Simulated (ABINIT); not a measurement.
# BeAgBr3 (Pm-3m): zone-centre phonons, part 4 of 4

Aim: the zone-centre modes of BeAgBr3 (Pm-3m).

ABINIT 10.8.3; DFT PBE, scalar-relativistic, plane waves, PseudoDojo norm-conserving pseudopotentials.

So far. Step 7 (Zone-centre response): The acoustic modes at Γ come out as far as 2.2 cm⁻¹ from zero, where they should vanish, a small numerical error. The lowest optical mode is imaginary, 289i cm⁻¹, an instability at this level and on this k mesh. Step 8 (Modes with the sum rule): The rule also moves an optical mode by 1.7 cm⁻¹. The relaxed cell has a = 4.896 Å (conventional setting).

The structure was built from a prototype and need not be the compound's stable phase.

**9. Sum rules set otherwise (asr 0)**

Without the rule the raw error of the acoustic modes shows.

File anaddb.abi:

```
ddb_filepath "gamma_DDB"
output_file "anaddb.abo"
outdata_prefix "anaddb"
asr 0
chneut 0
enunit 2
eivec 1
nph1l 1
qph1l 0.0 0.0 0.0 1.0
```

File mrgddb.in:

```
gamma_DDB
merged
2
dfpt_gammao_DDB
gso_DDB
```

Launch:

```console
$ mrgddb < mrgddb.in > mrgddb.log
$ OMP_NUM_THREADS=1 anaddb anaddb.abi > anaddb.log
```

anaddb.abo, the main output file:

```text
-outvars_anaddb: echo values of input variables ----------------------

 Miscellaneous information :
      enunit         2
       eivec         1
      chneut         0
 First list of wavevector (reduced coord.) :
       nph1l         1
       qph1l
                     0.00000000E+00  0.00000000E+00  0.00000000E+00    1.000E+00

================================================================================

 read the DDB information and perform some checks

  ==== Info on the Cryst% object ====
 Real(R)+Recip(G) space primitive vectors, cartesian coordinates (Bohr,Bohr^-1):
 R(1)=  9.2522947  0.0000000  0.0000000  G(1)=  0.1080813  0.0000000  0.0000000
 R(2)=  0.0000000  9.2522947  0.0000000  G(2)=  0.0000000  0.1080813  0.0000000
 R(3)=  0.0000000  0.0000000  9.2522947  G(3)=  0.0000000  0.0000000  0.1080813
 Unit cell volume ucvol=  7.9204230E+02 bohr^3
 Angles (23,13,12)=  9.00000000E+01  9.00000000E+01  9.00000000E+01 degrees
 Time-reversal symmetry is present
 Reduced atomic positions [iatom, xred, symbol]:
    1)    0.0000000  0.0000000  0.0000000  Ag
    2)    0.5000000  0.5000000  0.5000000  Be
    3)    0.5000000  0.5000000  0.0000000  Br
    4)    0.5000000  0.0000000  0.5000000  Br
    5)    0.0000000  0.5000000  0.5000000  Br

 DDB file with 3 blocks has been read.

================================================================================

 Treat the first list of vectors

  Phonon wavevector (reduced coordinates) :  0.00000  0.00000  0.00000
 Phonon energies in Hartree :
  -1.314818E-03 -1.314818E-03 -1.314818E-03 -2.691597E-04 -2.691597E-04
  -2.691597E-04 -2.096752E-04 -2.096752E-04 -2.096752E-04 -1.006360E-05
  -1.006360E-05 -1.006360E-05  6.067677E-04  6.067677E-04  6.067677E-04
 Phonon energies in meV     :
- -3.577801E+01 -3.577801E+01 -3.577801E+01 -7.324209E+00 -7.324209E+00
- -7.324209E+00 -5.705553E+00 -5.705553E+00 -5.705553E+00 -2.738446E-01
- -2.738446E-01 -2.738446E-01  1.651099E+01  1.651099E+01  1.651099E+01
 Phonon frequencies in cm-1    :
- -2.885691E+02 -2.885691E+02 -2.885691E+02 -5.907373E+01 -5.907373E+01
- -5.907373E+01 -4.601839E+01 -4.601839E+01 -4.601839E+01 -2.208706E+00
- -2.208706E+00 -2.208706E+00  1.331701E+02  1.331701E+02  1.331701E+02
 Phonon frequencies in Thz     :
- -8.651084E+00 -8.651084E+00 -8.651084E+00 -1.770986E+00 -1.770986E+00
- -1.770986E+00 -1.379597E+00 -1.379597E+00 -1.379597E+00 -6.621533E-02
- -6.621533E-02 -6.621533E-02  3.992340E+00  3.992340E+00  3.992340E+00
 Phonon energies in Kelvin  :
- -4.151865E+02 -4.151865E+02 -4.151865E+02 -8.499391E+01 -8.499391E+01
- -8.499391E+01 -6.621019E+01 -6.621019E+01 -6.621019E+01 -3.177835E+00
- -3.177835E+00 -3.177835E+00  1.916021E+02  1.916021E+02  1.916021E+02

 Eigendisplacements
 (will be given, for each mode : in cartesian coordinates
   for each atom the real part of the displacement vector,
   then the imaginary part of the displacement vector - absolute values smaller than 1.0d-7 are set to zero)
  Mode number    1   Energy   -1.314818E-03
 Attention : low frequency mode.
   (Could be unstable or acoustic mode)
-  1  0.00000000E+00  0.00000000E+00  3.14054063E-05
-     0.00000000E+00  0.00000000E+00  0.00000000E+00
-  2  0.00000000E+00  0.00000000E+00  7.60714007E-03
-     0.00000000E+00  0.00000000E+00  0.00000000E+00
-  3  0.00000000E+00  0.00000000E+00 -5.17911495E-04
-     0.00000000E+00  0.00000000E+00  0.00000000E+00
-  4  0.00000000E+00  0.00000000E+00 -1.85828177E-04
-     0.00000000E+00  0.00000000E+00  0.00000000E+00
-  5  0.00000000E+00  0.00000000E+00 -1.85828177E-04
-     0.00000000E+00  0.00000000E+00  0.00000000E+00
  Mode number    2   Energy   -1.314818E-03
 Attention : low frequency mode.
   (Could be unstable or acoustic mode)
-  1  0.00000000E+00 -3.14054063E-05  0.00000000E+00
-     0.00000000E+00  0.00000000E+00  0.00000000E+00
-  2  0.00000000E+00 -7.60714007E-03  0.00000000E+00
-     0.00000000E+00  0.00000000E+00  0.00000000E+00
-  3  0.00000000E+00  1.85828177E-04  0.00000000E+00
-     0.00000000E+00  0.00000000E+00  0.00000000E+00
-  4  0.00000000E+00  5.17911495E-04  0.00000000E+00
-     0.00000000E+00  0.00000000E+00  0.00000000E+00
-  5  0.00000000E+00  1.85828177E-04  0.00000000E+00
-     0.00000000E+00  0.00000000E+00  0.00000000E+00
  Mode number    3   Energy   -1.314818E-03
 Attention : low frequency mode.
   (Could be unstable or acoustic mode)
-  1  3.14054063E-05  0.00000000E+00  0.00000000E+00
-     0.00000000E+00  0.00000000E+00  0.00000000E+00
-  2  7.60714007E-03  0.00000000E+00  0.00000000E+00
-     0.00000000E+00  0.00000000E+00  0.00000000E+00
-  3 -1.85828177E-04  0.00000000E+00  0.00000000E+00
-     0.00000000E+00  0.00000000E+00  0.00000000E+00
-  4 -1.85828177E-04  0.00000000E+00  0.00000000E+00
-     0.00000000E+00  0.00000000E+00  0.00000000E+00
-  5 -5.17911495E-04  0.00000000E+00  0.00000000E+00
-     0.00000000E+00  0.00000000E+00  0.00000000E+00
  Mode number    4   Energy   -2.691597E-04
 Attention : low frequency mode.
   (Could be unstable or acoustic mode)
-  1  0.00000000E+00  0.00000000E+00  1.86115676E-03
-     0.00000000E+00  0.00000000E+00  0.00000000E+00
-  2  0.00000000E+00  0.00000000E+00 -8.76408439E-04
-     0.00000000E+00  0.00000000E+00  0.00000000E+00
-  3  0.00000000E+00  0.00000000E+00 -6.39045215E-04
-     0.00000000E+00  0.00000000E+00  0.00000000E+00
-  4  0.00000000E+00  0.00000000E+00 -9.20407991E-04
-     0.00000000E+00  0.00000000E+00  0.00000000E+00
-  5  0.00000000E+00  0.00000000E+00 -9.20407991E-04
-     0.00000000E+00  0.00000000E+00  0.00000000E+00
  Mode number    5   Energy   -2.691597E-04
 Attention : low frequency mode.
   (Could be unstable or acoustic mode)
-  1  0.00000000E+00  1.86115676E-03  0.00000000E+00
-     0.00000000E+00  0.00000000E+00  0.00000000E+00
-  2  0.00000000E+00 -8.76408439E-04  0.00000000E+00
-     0.00000000E+00  0.00000000E+00  0.00000000E+00
-  3  0.00000000E+00 -9.20407991E-04  0.00000000E+00
-     0.00000000E+00  0.00000000E+00  0.00000000E+00
-  4  0.00000000E+00 -6.39045215E-04  0.00000000E+00
-     0.00000000E+00  0.00000000E+00  0.00000000E+00
-  5  0.00000000E+00 -9.20407991E-04  0.00000000E+00
-     0.00000000E+00  0.00000000E+00  0.00000000E+00
  Mode number    6   Energy   -2.691597E-04
 Attention : low frequency mode.
   (Could be unstable or acoustic mode)
-  1  1.86115676E-03  0.00000000E+00  0.00000000E+00
-     0.00000000E+00  0.00000000E+00  0.00000000E+00
-  2 -8.76408439E-04  0.00000000E+00  0.00000000E+00
-     0.00000000E+00  0.00000000E+00  0.00000000E+00
-  3 -9.20407991E-04  0.00000000E+00  0.00000000E+00
-     0.00000000E+00  0.00000000E+00  0.00000000E+00
-  4 -9.20407991E-04  0.00000000E+00  0.00000000E+00
-     0.00000000E+00  0.00000000E+00  0.00000000E+00
-  5 -6.39045215E-04  0.00000000E+00  0.00000000E+00
-     0.00000000E+00  0.00000000E+00  0.00000000E+00
  Mode number    7   Energy   -2.096752E-04
 Attention : low frequency mode.
   (Could be unstable or acoustic mode)
-  1  0.00000000E+00  0.00000000E+00  0.00000000E+00
-     0.00000000E+00  0.00000000E+00  0.00000000E+00
-  2  0.00000000E+00  0.00000000E+00  0.00000000E+00
-     0.00000000E+00  0.00000000E+00  0.00000000E+00
-  3  0.00000000E+00  0.00000000E+00  0.00000000E+00
-     0.00000000E+00  0.00000000E+00  0.00000000E+00
-  4  0.00000000E+00  0.00000000E+00  1.85276651E-03
-     0.00000000E+00  0.00000000E+00  0.00000000E+00
-  5  0.00000000E+00  0.00000000E+00 -1.85276651E-03
-     0.00000000E+00  0.00000000E+00  0.00000000E+00
  Mode number    8   Energy   -2.096752E-04
 Attention : low frequency mode.
   (Could be unstable or acoustic mode)
-  1  0.00000000E+00  0.00000000E+00  0.00000000E+00
-     0.00000000E+00  0.00000000E+00  0.00000000E+00
-  2  0.00000000E+00  0.00000000E+00  0.00000000E+00
-     0.00000000E+00  0.00000000E+00  0.00000000E+00
-  3  0.00000000E+00  1.85276651E-03  0.00000000E+00
-     0.00000000E+00  0.00000000E+00  0.00000000E+00
-  4  0.00000000E+00  0.00000000E+00  0.00000000E+00
-     0.00000000E+00  0.00000000E+00  0.00000000E+00
-  5  0.00000000E+00 -1.85276651E-03  0.00000000E+00
-     0.00000000E+00  0.00000000E+00  0.00000000E+00
  Mode number    9   Energy   -2.096752E-04
 Attention : low frequency mode.
   (Could be unstable or acoustic mode)
-  1  0.00000000E+00  0.00000000E+00  0.00000000E+00
-     0.00000000E+00  0.00000000E+00  0.00000000E+00
-  2  0.00000000E+00  0.00000000E+00  0.00000000E+00
-     0.00000000E+00  0.00000000E+00  0.00000000E+00
-  3  1.85276651E-03  0.00000000E+00  0.00000000E+00
-     0.00000000E+00  0.00000000E+00  0.00000000E+00
-  4 -1.85276651E-03  0.00000000E+00  0.00000000E+00
-     0.00000000E+00  0.00000000E+00  0.00000000E+00
-  5  0.00000000E+00  0.00000000E+00  0.00000000E+00
-     0.00000000E+00  0.00000000E+00  0.00000000E+00
  Mode number   10   Energy   -1.006360E-05
 Attention : low frequency mode.
   (Could be unstable or acoustic mode)
-  1  0.00000000E+00  0.00000000E+00  1.26250915E-03
-     0.00000000E+00  0.00000000E+00  0.00000000E+00
-  2  0.00000000E+00  0.00000000E+00  1.21559729E-03
-     0.00000000E+00  0.00000000E+00  0.00000000E+00
-  3  0.00000000E+00  0.00000000E+00  1.23511795E-03
-     0.00000000E+00  0.00000000E+00  0.00000000E+00
-  4  0.00000000E+00  0.00000000E+00  1.22913521E-03
-     0.00000000E+00  0.00000000E+00  0.00000000E+00
-  5  0.00000000E+00  0.00000000E+00  1.22913521E-03
-     0.00000000E+00  0.00000000E+00  0.00000000E+00
  Mode number   11   Energy   -1.006360E-05
 Attention : low frequency mode.
   (Could be unstable or acoustic mode)
-  1  0.00000000E+00 -1.26250915E-03  0.00000000E+00
-     0.00000000E+00  0.00000000E+00  0.00000000E+00
-  2  0.00000000E+00 -1.21559729E-03  0.00000000E+00
-     0.00000000E+00  0.00000000E+00  0.00000000E+00
-  3  0.00000000E+00 -1.22913521E-03  0.00000000E+00
-     0.00000000E+00  0.00000000E+00  0.00000000E+00
-  4  0.00000000E+00 -1.23511795E-03  0.00000000E+00
-     0.00000000E+00  0.00000000E+00  0.00000000E+00
-  5  0.00000000E+00 -1.22913521E-03  0.00000000E+00
-     0.00000000E+00  0.00000000E+00  0.00000000E+00
  Mode number   12   Energy   -1.006360E-05
 Attention : low frequency mode.
   (Could be unstable or acoustic mode)
-  1  1.26250915E-03  0.00000000E+00  0.00000000E+00
-     0.00000000E+00  0.00000000E+00  0.00000000E+00
-  2  1.21559729E-03  0.00000000E+00  0.00000000E+00
-     0.00000000E+00  0.00000000E+00  0.00000000E+00
-  3  1.22913521E-03  0.00000000E+00  0.00000000E+00
-     0.00000000E+00  0.00000000E+00  0.00000000E+00
-  4  1.22913521E-03  0.00000000E+00  0.00000000E+00
-     0.00000000E+00  0.00000000E+00  0.00000000E+00
-  5  1.23511795E-03  0.00000000E+00  0.00000000E+00
-     0.00000000E+00  0.00000000E+00  0.00000000E+00
  Mode number   13   Energy    6.067677E-04
-  1  0.00000000E+00  0.00000000E+00  1.63798199E-04
-     0.00000000E+00  0.00000000E+00  0.00000000E+00
-  2  0.00000000E+00  0.00000000E+00 -8.69817458E-04
-     0.00000000E+00  0.00000000E+00  0.00000000E+00
-  3  0.00000000E+00  0.00000000E+00 -2.15948142E-03
-     0.00000000E+00  0.00000000E+00  0.00000000E+00
-  4  0.00000000E+00  0.00000000E+00  1.01994479E-03
-     0.00000000E+00  0.00000000E+00  0.00000000E+00
-  5  0.00000000E+00  0.00000000E+00  1.01994479E-03
-     0.00000000E+00  0.00000000E+00  0.00000000E+00
  Mode number   14   Energy    6.067677E-04
-  1  0.00000000E+00 -1.63798199E-04  0.00000000E+00
-     0.00000000E+00  0.00000000E+00  0.00000000E+00
-  2  0.00000000E+00  8.69817458E-04  0.00000000E+00
-     0.00000000E+00  0.00000000E+00  0.00000000E+00
-  3  0.00000000E+00 -1.01994479E-03  0.00000000E+00
-     0.00000000E+00  0.00000000E+00  0.00000000E+00
-  4  0.00000000E+00  2.15948142E-03  0.00000000E+00
-     0.00000000E+00  0.00000000E+00  0.00000000E+00
-  5  0.00000000E+00 -1.01994479E-03  0.00000000E+00
-     0.00000000E+00  0.00000000E+00  0.00000000E+00
  Mode number   15   Energy    6.067677E-04
-  1  1.63798199E-04  0.00000000E+00  0.00000000E+00
-     0.00000000E+00  0.00000000E+00  0.00000000E+00
-  2 -8.69817458E-04  0.00000000E+00  0.00000000E+00
-     0.00000000E+00  0.00000000E+00  0.00000000E+00
-  3  1.01994479E-03  0.00000000E+00  0.00000000E+00
-     0.00000000E+00  0.00000000E+00  0.00000000E+00
-  4  1.01994479E-03  0.00000000E+00  0.00000000E+00
-     0.00000000E+00  0.00000000E+00  0.00000000E+00
-  5 -2.15948142E-03  0.00000000E+00  0.00000000E+00
-     0.00000000E+00  0.00000000E+00  0.00000000E+00

 Analysis of degeneracies and characters (maximum tolerance=1.00E-06 a.u.)
 For each vibration mode, or group of modes if degenerate,
 the characters are given for each symmetry operation (see the list in the log file).
 Symmetry characters of vibration mode #   1
       degenerate with vibration modes #   2 to    3
  3.0 -3.0 -1.0  1.0 -1.0  1.0 -1.0  1.0  1.0 -1.0 -1.0  1.0  1.0 -1.0 -1.0  1.0
 -0.0  0.0 -0.0  0.0  0.0 -0.0  0.0 -0.0  1.0 -1.0 -1.0  1.0 -1.0  1.0  1.0 -1.0
 -0.0  0.0  0.0 -0.0  0.0 -0.0 -0.0  0.0  1.0 -1.0  1.0 -1.0 -1.0  1.0 -1.0  1.0
 Symmetry characters of vibration mode #   4
       degenerate with vibration modes #   5 to    6
  3.0 -3.0 -1.0  1.0 -1.0  1.0 -1.0  1.0  1.0 -1.0 -1.0  1.0  1.0 -1.0 -1.0  1.0
  0.0 -0.0  0.0 -0.0 -0.0  0.0 -0.0  0.0  1.0 -1.0 -1.0  1.0 -1.0  1.0  1.0 -1.0
  0.0 -0.0 -0.0  0.0 -0.0  0.0  0.0 -0.0  1.0 -1.0  1.0 -1.0 -1.0  1.0 -1.0  1.0
 Symmetry characters of vibration mode #   7
       degenerate with vibration modes #   8 to    9
  3.0 -3.0 -1.0  1.0 -1.0  1.0 -1.0  1.0 -1.0  1.0  1.0 -1.0 -1.0  1.0  1.0 -1.0
  0.0 -0.0 -0.0  0.0  0.0 -0.0 -0.0  0.0 -1.0  1.0  1.0 -1.0  1.0 -1.0 -1.0  1.0
  0.0 -0.0  0.0 -0.0 -0.0  0.0 -0.0  0.0 -1.0  1.0 -1.0  1.0  1.0 -1.0  1.0 -1.0
 Symmetry characters of vibration mode #  10
       degenerate with vibration modes #  11 to   12
  3.0 -3.0 -1.0  1.0 -1.0  1.0 -1.0  1.0  1.0 -1.0 -1.0  1.0  1.0 -1.0 -1.0  1.0
 -0.0  0.0  0.0 -0.0  0.0 -0.0  0.0 -0.0  1.0 -1.0 -1.0  1.0 -1.0  1.0  1.0 -1.0
 -0.0  0.0  0.0 -0.0  0.0 -0.0  0.0 -0.0  1.0 -1.0  1.0 -1.0 -1.0  1.0 -1.0  1.0
 Symmetry characters of vibration mode #  13
       degenerate with vibration modes #  14 to   15
  3.0 -3.0 -1.0  1.0 -1.0  1.0 -1.0  1.0  1.0 -1.0 -1.0  1.0  1.0 -1.0 -1.0  1.0
  0.0 -0.0  0.0 -0.0 -0.0  0.0 -0.0  0.0  1.0 -1.0 -1.0  1.0 -1.0  1.0  1.0 -1.0
  0.0 -0.0 -0.0  0.0 -0.0  0.0  0.0 -0.0  1.0 -1.0  1.0 -1.0 -1.0  1.0 -1.0  1.0
-
```

Run time: 0.5 s. Hardware: 1 thread of Arm Neoverse V1, shared host.

This step gave:

```
lowest optical zone-centre mode : -288.6 cm⁻¹
```

Zone-centre frequencies as printed; negative means imaginary. Modes:

```tsv
mode	frequency (cm⁻¹)
1	-288.6
2	-288.6
3	-288.6
4	-59.07
5	-59.07
6	-59.07
7	-46.02
8	-46.02
9	-46.02
10	-2.21
11	-2.21
12	-2.21
13	133.2
14	133.2
15	133.2
```

**10. What came out**

| Quantity | Value |
| --- | --- |
| space group after relaxation | Pm-3m |
| volume per atom | 23.5 Å³ |
| gap on the k-mesh | 0.376 eV |
| highest optical zone-centre mode (no LO-TO term) | 133.2 cm⁻¹ |
| lowest optical zone-centre mode | -286.9 cm⁻¹ |
| imaginary optical modes at the zone centre (no q mesh in this session) | yes |

**Reading.** At the PBE level the optical modes of BeAgBr3 (Pm-3m) at the zone centre run from 287i to 133 cm⁻¹, so the structure is a saddle point, with 9 modes beyond 10i cm⁻¹ there. A gap of 0.38 eV stands on the final mesh although smearing was kept, so ε∞, Born charges and the LO-TO term are missing. These are harmonic frequencies: anharmonic shifts and widths and the lattice's thermal expansion are left out. The Fermi-Dirac smearing of 0.01 Ha is an electronic temperature of 3158 K, which adds a pressure of its own and can shift the volume and soft modes. In a metal the frequencies hang on the k mesh and the smearing, most of all near Kohn anomalies. The structure is a hypothetical one, built on a prototype.

[Host names and launcher messages were left out of these logs when they were recorded.]

[Logs are printed without paths, hosts, clocks, repeated set-up lines and the standing remarks that a program may print on its own settings, such as how far it seeks lower states.]

[Hosts, paths, dates, database ids (printed as entryN), source tags and the programs' standing remarks are cut or masked in the printed files.]
